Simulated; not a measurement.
**Simulated STM of Fe monolayer on Mg(0001), started ferromagnetic**

Wanted: filled- and empty-state images of Fe monolayer on Mg(0001), started ferromagnetic.

Calculated with an electronic-structure code; plane-wave DFT, PBE, built-in PAW, in the first sound run; inputs show where later runs differ.

**1. The starting structure**

The cell holds 10 atoms: 8 Mg and 2 Fe. Its edges and angles: a = 6.420 Å, b = 3.210 Å, c = 27.326 Å, α = 90.0°, β = 90.0°, γ = 60.0°. Vacuum lies along c.

**2. Relaxation**

The structure is relaxed first, because levels and dipoles at a surface follow the positions of the outer atoms.

The input, input.yaml:

```yaml
crystal:
  lattice:
    - [6.42, 0.0, 0.0]
    - [1.605, 2.7799415461, 0.0]
    - [0.0, 0.0, 27.3262558298]
  atoms:
    - { symbol: Mg, position: [0.0, 0.0, 0.3110561525] }
    - { symbol: Mg, position: [0.5, 0.0, 0.3110561525] }
    - { symbol: Mg, position: [0.33333333, 0.66666667, 0.4064413387] }
    - { symbol: Mg, position: [0.83333333, 0.66666667, 0.4064413387] }
    - { symbol: Mg, position: [0.0, 0.0, 0.5018265248] }
    - { symbol: Mg, position: [0.5, 0.0, 0.5018265248] }
    - { symbol: Mg, position: [0.33333333, 0.66666667, 0.597211711] }
    - { symbol: Mg, position: [0.83333333, 0.66666667, 0.597211711] }
    - { symbol: Fe, position: [0.0, 0.0, 0.6889438475], spin: 3.0 }
    - { symbol: Fe, position: [0.5, 0.0, 0.6889438475], spin: 3.0 }
magnetization:
  spin_polarized: true
kpoints:
  mp_grid: { grid: [5, 10, 1] }
hamiltonian:
  xc: pbe
scf:
  occupations: { method: fermi_dirac, width: 0.1 }
  convergence: { dr2_threshold: 1.0e-08 }
efield:
  axis: 3
  dipole_correction: true
  ramp_position: 0.97
  ramp_width: 0.06
relax:
  f_tol: 0.015
  max_steps: 90
  constraints: [{ sites: [0, 1, 2, 3] }]
output:
  write_potential: true
  write_density: true
  volumetric_format: npy
```

Run with:

```console
$ dft run input.yaml --threads 4 --pin off --max-ram 6144MiB --backend cpu --events-out ev --progress --plain --runs-dir out
```

Numbers of over 12 decimals in the logs are rounded to 6 here.

What it wrote:

```text
Engine: dft, x86_64-unknown-linux-gnu
Pseudopotentials: kind: paw
Pseudopotential: Mg, paw, valence charge 10, recommended cutoff 420 eV (normal), Mg.paw
Pseudopotential: Fe, paw, valence charge 16, recommended cutoff 420 eV (normal), Fe.paw
Functional definition: PBE
  parameter kappa = 0.804
  parameter beta = 0.066725
  exchange = pbe_x(kappa = kappa, mu = beta*pi^2/3)
  correlation = pbe_c(beta = beta)
Crystal: 10 atoms, lattice volume = 487.698 Å³
Basis set: ecut = 420 eV, 9587 PW (Γ), exchange–correlation on 90×48×384 points (8 copies of the dense FFT grid, shifted against one another)
Bands: 71, of which v1, the nominal top of the filled ones, is band 56 counted from 1 (55 counted from 0)
Symmetry: 4 space group operations
k-points: 18 of 50 (time reversal used)
Non-local potential: Mg, projectors of the file, l = 0: 3, l = 1: 2, l = 2: 1
Non-local potential: Fe, projectors of the file, l = 0: 3, l = 1: 2, l = 2: 3, l = 3: 1
PAW form: soft (Blöchl's): semilocal exchange-correlation on the pseudo side does not see the compensation charge
PAW one-centre angular grid: Mg, 110 points (default); XC on 64 Gauss nodes
PAW one-centre angular grid: Fe, 590 points (default); XC on 64 Gauss nodes
Initial density: superposition of atomic densities (neutral atoms: chi_scale 0, normalization atom)
Starting moments: Σ|m| = 6 μB on 2 of 10 sites
Initial wavefunctions: pseudopotential atomic-orbital guess
Functional: x = pbe(κ = 0.804, μ = 0.219515), c = pbe(β = 0.066725)
SCF iter   1: F=—  HF=-24345.383983 eV  |F-HF|=—  |Δ(HF+E_count)|=         —  Δρ=1.75e-2 (↑1.75e-2 ↓7.82e-3)  dr2=2.09e1  dr2_m=2.51e-1  M=5.893 μB ∫|m|=6.348 μB  β_m=1.00  ethr=3.10e-3  p=0.000 e·Å  D=4.69e-6 V/Å  ΔV_dip=-0.00 eV  dr2_dipole=1.18e1  V_vac-E_F(+/−)=5.04/5.04 eV  ⟨swp⟩=13.6  Hψ=13066  notcnv=0  defer=16
Mixer restart at iter 1: flushing history
efield: sawtooth ramp at fractional position 0.9700 (set: `efield.ramp_position`, or a place that a band, a saddle search or an elastic batch's reference lends), width 0.0600; the density the first Hamiltonian is built on has a dipole p = 0.000 e·Å; the dipole correction subtracts the counter field D = 4.69e-6 V/Å, which shifts the + side's vacuum level by -0.00 eV against the − side's; the planar-averaged density in the ramp window peaks in size at 1.2e-5 e/Å³
preconditioner: auto → LDOS  [metal: Δε(μ)=0.024 eV  Ē_g=4.418 eV  σ=0.100 eV  W_gap=0.06  n_scr=62 (ndim 8)  ℏωp=9.5 eV  f_vac=0.477  D(μ)=10.66/eV (n_scr^D=52)]
spin=Collinear: LDOS preconditioning applied to the charge; magnetization (m = ρ↑ − ρ↓) channel mixes plain (no charge-response kernel on spin).
SCF iter   2: F=—  HF=-24345.738593 eV  |F-HF|=—  |Δ(HF+E_count)|=   3.55e-1  Δρ=7.01e-3 (↑7.01e-3 ↓5.11e-3)  dr2=7.98e0  dr2_m=1.86e-2  M=5.900 μB ∫|m|=6.641 μB  β_m=0.46  ethr=3.10e-3  p=-0.030 e·Å  D=-1.09e-2 V/Å  ΔV_dip=0.30 eV  dr2_dipole=4.59e0  V_vac-E_F(+/−)=4.88/4.58 eV  ⟨swp⟩=2.0  Hψ=3528  notcnv=0  defer=34
density mixer auto → msr1: a metal under ldos (density of states about μ 1.71 of a free-electron gas's, 62 screened modes)
SCF iter   3: F=—  HF=-24346.129630 eV  |F-HF|=—  |Δ(HF+E_count)|=   3.91e-1  Δρ=3.65e-3 (↑3.65e-3 ↓2.57e-3)  dr2=2.32e-1  dr2_m=2.70e-2  M=6.034 μB ∫|m|=7.027 μB  β_m=0.62  ethr=3.10e-3  p=-0.078 e·Å  D=-2.89e-2 V/Å  ΔV_dip=0.79 eV  dr2_dipole=5.13e-2  V_vac-E_F(+/−)=4.56/3.77 eV  ⟨swp⟩=3.2  Hψ=3457  notcnv=0  defer=35
SCF iter   4: F=—  HF=-24346.293749 eV  |F-HF|=—  |Δ(HF+E_count)|=         —  Δρ=3.60e-3 (↑2.12e-3 ↓3.60e-3)  dr2=2.77e-1  dr2_m=6.23e-3  M=6.228 μB ∫|m|=7.096 μB  β_m=0.62  ethr=2.07e-4  p=-0.063 e·Å  D=-2.33e-2 V/Å  ΔV_dip=0.64 eV  dr2_dipole=7.57e-2  V_vac-E_F(+/−)=4.40/3.76 eV  ⟨swp⟩=2.5  Hψ=4633  notcnv=0  defer=27
SCF iter   5: F=—  HF=-24346.284003 eV  |F-HF|=—  |Δ(HF+E_count)|=   9.75e-3  Δρ=7.79e-4 (↑4.90e-4 ↓7.79e-4)  dr2=2.34e-2  dr2_m=6.65e-4  M=6.175 μB ∫|m|=7.008 μB  β_m=0.69  ethr=2.07e-4  p=-0.055 e·Å  D=-2.06e-2 V/Å  ΔV_dip=0.56 eV  dr2_dipole=5.99e-3  V_vac-E_F(+/−)=4.33/3.77 eV  ⟨swp⟩=2.0  Hψ=3339  notcnv=0  defer=27
SCF iter   6: F=—  HF=-24346.286233 eV  |F-HF|=—  |Δ(HF+E_count)|=   2.23e-3  Δρ=5.44e-4 (↑5.11e-4 ↓5.44e-4)  dr2=4.79e-3  dr2_m=3.65e-4  M=6.177 μB ∫|m|=7.003 μB  β_m=0.76  ethr=2.09e-5  p=-0.050 e·Å  D=-1.86e-2 V/Å  ΔV_dip=0.51 eV  dr2_dipole=7.22e-4  V_vac-E_F(+/−)=4.25/3.74 eV  ⟨swp⟩=2.0  Hψ=3115  notcnv=0  defer=27
SCF iter   7: F=—  HF=-24346.287218 eV  |F-HF|=—  |Δ(HF+E_count)|=   9.85e-4  Δρ=5.17e-4 (↑2.41e-4 ↓5.17e-4)  dr2=1.99e-3  dr2_m=2.12e-4  M=6.170 μB ∫|m|=6.982 μB  β_m=0.79  ethr=4.28e-6  p=-0.045 e·Å  D=-1.65e-2 V/Å  ΔV_dip=0.45 eV  dr2_dipole=9.46e-5  V_vac-E_F(+/−)=4.19/3.74 eV  ⟨swp⟩=2.0  Hψ=4594  notcnv=0  defer=27
SCF iter   8: F=—  HF=-24346.287590 eV  |F-HF|=—  |Δ(HF+E_count)|=   3.72e-4  Δρ=2.26e-4 (↑4.29e-5 ↓2.26e-4)  dr2=9.31e-5  dr2_m=6.13e-5  M=6.180 μB ∫|m|=6.989 μB  β_m=0.90  ethr=1.78e-6  p=-0.041 e·Å  D=-1.54e-2 V/Å  ΔV_dip=0.42 eV  dr2_dipole=2.24e-6  V_vac-E_F(+/−)=4.15/3.73 eV  ⟨swp⟩=2.0  Hψ=4288  notcnv=0  defer=27
SCF iter   9: F=—  HF=-24346.288055 eV  |F-HF|=—  |Δ(HF+E_count)|=   4.65e-4  Δρ=8.57e-5 (↑5.03e-5 ↓8.57e-5)  dr2=1.31e-4  dr2_m=7.52e-6  M=6.188 μB ∫|m|=6.992 μB  β_m=0.94  ethr=8.31e-8  p=-0.039 e·Å  D=-1.45e-2 V/Å  ΔV_dip=0.40 eV  dr2_dipole=1.14e-5  V_vac-E_F(+/−)=4.12/3.73 eV  ⟨swp⟩=3.0  Hψ=5166  notcnv=0  defer=27
SCF iter  10: F=—  HF=-24346.288109 eV  |F-HF|=—  |Δ(HF+E_count)|=   5.35e-5  Δρ=4.70e-5 (↑2.83e-5 ↓4.70e-5)  dr2=1.65e-5  dr2_m=3.49e-6  M=6.190 μB ∫|m|=6.991 μB  β_m=0.96  ethr=8.31e-8  p=-0.040 e·Å  D=-1.48e-2 V/Å  ΔV_dip=0.40 eV  dr2_dipole=1.89e-6  V_vac-E_F(+/−)=4.13/3.73 eV  ⟨swp⟩=2.0  Hψ=4603  notcnv=0  defer=27
SCF iter  11: F=—  HF=-24346.288125 eV  |F-HF|=—  |Δ(HF+E_count)|=   1.62e-5  Δρ=1.64e-5 (↑8.91e-6 ↓1.64e-5)  dr2=1.54e-5  dr2_m=1.87e-7  M=6.191 μB ∫|m|=6.991 μB  β_m=0.91  ethr=1.47e-8  p=-0.040 e·Å  D=-1.50e-2 V/Å  ΔV_dip=0.41 eV  dr2_dipole=9.33e-6  V_vac-E_F(+/−)=4.14/3.73 eV  ⟨swp⟩=2.3  Hψ=4753  notcnv=0  defer=27
SCF iter  12: F=—  HF=-24346.288126 eV  |F-HF|=—  |Δ(HF+E_count)|=   7.73e-7  Δρ=1.08e-5 (↑4.71e-6 ↓1.08e-5)  dr2=4.11e-6  dr2_m=8.31e-8  M=6.192 μB ∫|m|=6.992 μB  β_m=0.91  ethr=1.37e-8  p=-0.041 e·Å  D=-1.51e-2 V/Å  ΔV_dip=0.41 eV  dr2_dipole=1.53e-6  V_vac-E_F(+/−)=4.14/3.73 eV  ⟨swp⟩=1.8  Hψ=2757  notcnv=0  defer=27
[...]
density mixer auto → msr1: a metal under ldos (density of states about μ 1.65 of a free-electron gas's, 62 screened modes)
SCF iter   3: F=—  HF=-24346.680445 eV  |F-HF|=—  |Δ(HF+E_count)|=   7.23e-5  Δρ=1.90e-4 (↑1.90e-4 ↓7.29e-5)  dr2=1.48e-4  dr2_m=4.36e-5  M=5.803 μB ∫|m|=6.710 μB  β_m=0.59  ethr=8.75e-7  p=-0.038 e·Å  D=-1.42e-2 V/Å  ΔV_dip=0.39 eV  dr2_dipole=4.38e-7  V_vac-E_F(+/−)=4.10/3.72 eV  ⟨swp⟩=1.9  Hψ=2772  notcnv=0  defer=34
SCF iter   4: F=—  HF=-24346.680494 eV  |F-HF|=—  |Δ(HF+E_count)|=   4.92e-5  Δρ=4.56e-5 (↑4.56e-5 ↓2.34e-5)  dr2=1.56e-5  dr2_m=2.57e-6  M=5.800 μB ∫|m|=6.707 μB  β_m=0.67  ethr=1.32e-7  p=-0.038 e·Å  D=-1.42e-2 V/Å  ΔV_dip=0.39 eV  dr2_dipole=4.83e-6  V_vac-E_F(+/−)=4.10/3.72 eV  ⟨swp⟩=2.0  Hψ=3110  notcnv=0  defer=34
SCF iter   5: F=—  HF=-24346.680498 eV  |F-HF|=—  |Δ(HF+E_count)|=   3.72e-6  Δρ=1.33e-5 (↑1.33e-5 ↓1.30e-5)  dr2=1.89e-6  dr2_m=1.44e-7  M=5.800 μB ∫|m|=6.707 μB  β_m=0.64  ethr=1.39e-8  p=-0.038 e·Å  D=-1.42e-2 V/Å  ΔV_dip=0.39 eV  dr2_dipole=3.61e-9  V_vac-E_F(+/−)=4.10/3.72 eV  ⟨swp⟩=2.0  Hψ=4347  notcnv=0  defer=34
SCF iter   6: F=—  HF=-24346.680499 eV  |F-HF|=—  |Δ(HF+E_count)|=   1.19e-6  Δρ=6.69e-6 (↑6.69e-6 ↓4.01e-6)  dr2=1.70e-6  dr2_m=8.03e-8  M=5.800 μB ∫|m|=6.707 μB  β_m=0.70  ethr=1.69e-9  p=-0.038 e·Å  D=-1.42e-2 V/Å  ΔV_dip=0.39 eV  dr2_dipole=1.00e-6  V_vac-E_F(+/−)=4.10/3.72 eV  ⟨swp⟩=2.0  Hψ=4239  notcnv=0  defer=34
SCF iter   7: F=—  HF=-24346.680500 eV  |F-HF|=—  |Δ(HF+E_count)|=   2.85e-7  Δρ=4.06e-6 (↑2.55e-6 ↓4.06e-6)  dr2=1.30e-6  dr2_m=3.84e-8  M=5.800 μB ∫|m|=6.707 μB  β_m=0.84  ethr=1.52e-9  p=-0.038 e·Å  D=-1.42e-2 V/Å  ΔV_dip=0.39 eV  dr2_dipole=8.64e-7  V_vac-E_F(+/−)=4.10/3.72 eV  ⟨swp⟩=1.4  Hψ=2572  notcnv=0  defer=34
SCF iter   8: F=—  HF=-24346.680500 eV  |F-HF|=—  |Δ(HF+E_count)|=   1.14e-7  Δρ=3.92e-6 (↑3.92e-6 ↓1.55e-6)  dr2=9.33e-8  dr2_m=2.60e-8  M=5.800 μB ∫|m|=6.707 μB  β_m=0.65  ethr=1.16e-9  p=-0.039 e·Å  D=-1.43e-2 V/Å  ΔV_dip=0.39 eV  dr2_dipole=2.14e-10  V_vac-E_F(+/−)=4.11/3.72 eV  ⟨swp⟩=1.9  Hψ=2924  notcnv=0  defer=34
SCF iter   9: F=—  HF=-24346.680500 eV  |F-HF|=—  |Δ(HF+E_count)|=   2.01e-8  Δρ=2.10e-6 (↑2.10e-6 ↓6.00e-7)  dr2=1.57e-8  dr2_m=6.46e-9  M=5.800 μB ∫|m|=6.707 μB  β_m=0.40  ethr=8.33e-11  p=-0.039 e·Å  D=-1.43e-2 V/Å  ΔV_dip=0.39 eV  dr2_dipole=9.42e-10  V_vac-E_F(+/−)=4.11/3.72 eV  ⟨swp⟩=2.0  Hψ=2975  notcnv=0  defer=34
SCF iter  10: F=—  HF=-24346.680500 eV  |F-HF|=—  |Δ(HF+E_count)|=   3.98e-9  Δρ=5.30e-7 (↑5.30e-7 ↓3.26e-7)  dr2=1.24e-9  dr2_m=5.60e-10  M=5.800 μB ∫|m|=6.707 μB  β_m=0.53  ethr=1.40e-11  p=-0.039 e·Å  D=-1.43e-2 V/Å  ΔV_dip=0.39 eV  dr2_dipole=1.07e-10  V_vac-E_F(+/−)=4.11/3.72 eV  ⟨swp⟩=2.0  Hψ=3043  notcnv=0  defer=34
SCF iter  11: F=-24346.680500 eV  HF=-24346.680500 eV  |F-HF|=2.73e-10  |Δ(HF+E_count)|=   2.16e-9  Δρ=2.21e-7 (↑7.27e-8 ↓2.21e-7)  dr2=4.52e-10  dr2_m=4.07e-11  M=5.800 μB ∫|m|=6.707 μB  ethr=1.10e-12  p=-0.039 e·Å  D=-1.43e-2 V/Å  ΔV_dip=0.39 eV  dr2_dipole=7.28e-11  V_vac-E_F(+/−)=4.11/3.72 eV  ⟨swp⟩=5.2  Hψ=12617  notcnv=0
SCF 5 converged in 11 iterations: F = -24346.680500 eV  dr2 = 4.52e-10
relax step   5: F+E_penalty+E_count = -24346.68049982 eV  Δ(F+E_penalty+E_count) = -1.900e-4 eV  max|allowed force component| = 1.434e-3 eV/Å  Δτ_max = 0.0128 Å  (11 SCF iters, accepted)
NSCF: frozen V_eff on 18 k-points
the band table was solved once a step of the walk had ended and its energy, with any forces and stress, was formed, with the checks that follow a solve (11968 applications of the Hamiltonian). They found nothing against the state; the energy, forces and stress were not computed again (output.eigenvalues in the input reference)
WARN: The output density's exchange-correlation potential varies sharply where the density is thin. Do not read a vacuum level from v_tot or v_xc, or from such a field of the output density. On a cell that repeats whose density bears no net charge and no dipole along the vacuum's axis use v_es (v_loc + v_h of the components); under efield.dipole_correction with no amplitude use v_es + v_field, which holds any externa [...]
SCF converged after 11 iterations
Magnetization: 5.8001 μB (58.9001 up, 53.0999 down)
Absolute magnetization: 6.7075 μB (∫|ρ↑−ρ↓|, with the PAW one-centre terms)
Spin contamination: 0.5715 ħ² per cell (⟨S²⟩ above its minimum at these occupations)
Per-site moments (μB) at R_I (Å): [(-0.00686252, 1.319268), (-0.00686252, 1.319268), (-0.00535936, 1.319268), (-0.00535936, 1.319268), (-0.0078177, 1.324125), (-0.0078177, 1.324125), (-0.048610, 1.141336), (-0.048610, 1.141336), (3.023705, 1.141336), (3.023705, 1.141336)]
Free energy (F): -24346.680500 eV
Harris-Foulkes:  -24346.680500 eV  (|F-HF|=2.73e-10)
Internal energy: -24346.373613 eV  (E = F + TS)
E sigma→0 (E₀):  -24346.527056 eV
Entropy (-TS):   -0.306887 eV (-30.689 meV/atom)
Fermi energy:    0.841587 eV
Dipole field:    D = -0.014301 V/Å  (p = -0.038544 e·Å, saw-weighted, corrected)
Work function:   Φ+ = 4.1061 eV   Φ− = 3.7153 eV
Levels:          The Fermi level and band energies are counted from a zero that moves with the ramp; work functions are not
--- Per-component energies (eV) ---
  E_band       = -4235.778408
  E_kinetic    = 1280.407765
  E_local      = -102425.079809  (includes V_loc(G=0)·N_el)
  E_nonlocal   = 1222.519125
  E_hartree    = 48554.854077
  E_xc         = -451.275298
  E_vxc        = -580.718968  (∫ρ·V_xc dr)
  E_paw        = -5084.387812  (= ΣΔE_a)
  E_vpaw       = -843.408818  (= ΣTr[D̂ρ^β])
  E_aug_tail   = 0.001612  (compensation charges beyond the density's cutoff)
  E_efield     = 0.000276  (sawtooth field / dipole correction)
  E_vefield    = 0.788827  (∫n·V_field dr)
  E_ewald      = 32556.586451
  E_smearing   = -0.306887  (= −TS)
  E_closure    = 0.000000  (closes the sum)
  Σ components = -24346.680500   (vs F -24346.680500, Δ=0.00e0)
--- Forces (eV/Å), atoms counted from 1 ---
  atom   1  Mg    -0.00000001     0.00000001    -0.04848794
  atom   2  Mg    -0.00000001     0.00000001    -0.04848794
  atom   3  Mg    -0.00000000     0.00000000     0.04973203
  atom   4  Mg    -0.00000000     0.00000000     0.04973203
  atom   5  Mg     0.00000005    -0.00000003    -0.00050894
  atom   6  Mg     0.00000005    -0.00000003    -0.00050894
  atom   7  Mg    -0.00000018     0.00000010     0.00069821
  atom   8  Mg    -0.00000018     0.00000010     0.00069821
  atom   9  Fe     0.00000017    -0.00000010    -0.00143385
  atom  10  Fe     0.00000017    -0.00000010    -0.00143385
  max |Σ_I F_I| component: 9.75e-7 eV/Å
--- Band table (eV; the first three rows and the last of 36) ---
  k-point 0 ↑: bands = [... 52 lower, -1.5388, -1.0372, -0.9985, -0.9966, -0.9624, -0.3196, -0.1542, 0.3325, ... 11 higher]
  k-point 1 ↑: bands = [... 52 lower, -1.5768, -1.5473, -1.2324, -0.8473, -0.8371, -0.0038, 0.0836, 0.5568, ... 11 higher]
  k-point 2 ↑: bands = [... 52 lower, -1.5920, -1.5664, -1.4731, -1.0945, -0.3444, -0.2329, 0.7405, 1.1745, ... 11 higher]
  k-point 17 ↓: bands = [... 52 lower, 0.7870, 0.7870, 0.8588, 0.8588, 1.4305, 1.4305, 1.6053, 1.6053, ... 11 higher]
--- Relaxed structure (5 steps of the walk, 5 accepted, 0 SCFs on fresh bases) ---
  F+E_penalty+E_count = -24346.68049982 eV   max|allowed force component| = 1.434e-3 eV/Å
  atoms:
    - { symbol: Mg, position: [0.0, 0.0, 0.311056] }
    - { symbol: Mg, position: [0.5, 0.0, 0.311056] }
    - { symbol: Mg, position: [0.33333333, 0.666667, 0.406441] }
    - { symbol: Mg, position: [0.83333333, 0.666667, 0.406441] }
    - { symbol: Mg, position: [-1.2845485751062648e-8, 1.2845485752485562e-8, 0.503565] }
    - { symbol: Mg, position: [0.500000, 1.2845485752485511e-8, 0.503565] }
    - { symbol: Mg, position: [0.333333, 0.666667, 0.599808] }
    - { symbol: Mg, position: [0.833333, 0.666667, 0.599808] }
    - { symbol: Fe, position: [9.794449031082383e-10, -9.794449145282338e-10, 0.674991] }
    - { symbol: Fe, position: [0.500000, -9.794449145281701e-10, 0.674991] }
```

Wall time 2.3 min (4 threads of Intel Xeon Platinum 8375C at 2.90GHz (Ice Lake), shared host); peak memory 1.7 GiB; 8.5 min of CPU time.

The steps of the relaxation:

| step | energy less that of the first step (eV) | largest force component (eV/Å) |
| --- | --- | --- |
| 1 | 0.0000 | 0.6933 |
| 2 | -0.3345 | 0.3511 |
| 3 | -0.3754 | 0.2448 |
| 4 | -0.3922 | 0.0205 |
| 5 | -0.3924 | 0.0014 |

The run keeps the 4 symmetry operations that it works with, so distortions that break them were not tested.

The atoms that moved most (Å):

| atom | dx | dy | dz | length |
| --- | --- | --- | --- | --- |
| Fe10 | 0.000 | 0.000 | -0.381 | 0.381 |
| Fe9 | 0.000 | 0.000 | -0.381 | 0.381 |
| Mg7 | 0.000 | 0.000 | 0.071 | 0.071 |
| Mg8 | 0.000 | 0.000 | 0.071 | 0.071 |
| Mg5 | 0.000 | 0.000 | 0.048 | 0.048 |
| Mg6 | 0.000 | 0.000 | 0.048 | 0.048 |

Numbers from this step:

| Item | Value |
| --- | --- |
| energy at zero smearing | -24346.5271 eV |
| total moment | 5.800 μB |
| work function, upper face | 4.106 eV |
| work function, lower face | 3.715 eV |
| dipole along the normal | -0.03854 e·Å |
| step between the vacuum levels | 0.3908 eV |

Site moment by atom:

| atom | site moment (μB) |
| --- | --- |
| Mg1 | -0.01 |
| Mg2 | -0.01 |
| Mg3 | -0.01 |
| Mg4 | -0.01 |
| Mg5 | -0.01 |
| Mg6 | -0.01 |
| Mg7 | -0.05 |
| Mg8 | -0.05 |
| Fe9 | 3.02 |
| Fe10 | 3.02 |

The relaxation took 5 steps and lowered the energy by 0.39 eV; the largest force on the free atoms ends at 0.0014 eV/Å.

The work function of the upper face is 4.11 eV.

(Part 1 of 4 ends here.)

[Logs are printed without paths, hosts, clocks, repeated set-up lines and the standing remarks that a program may print on its own settings, such as how far it seeks lower states.]

[Hosts, paths, dates, database ids (printed as entryN), source tags and the programs' standing remarks are cut or masked in the printed files.]
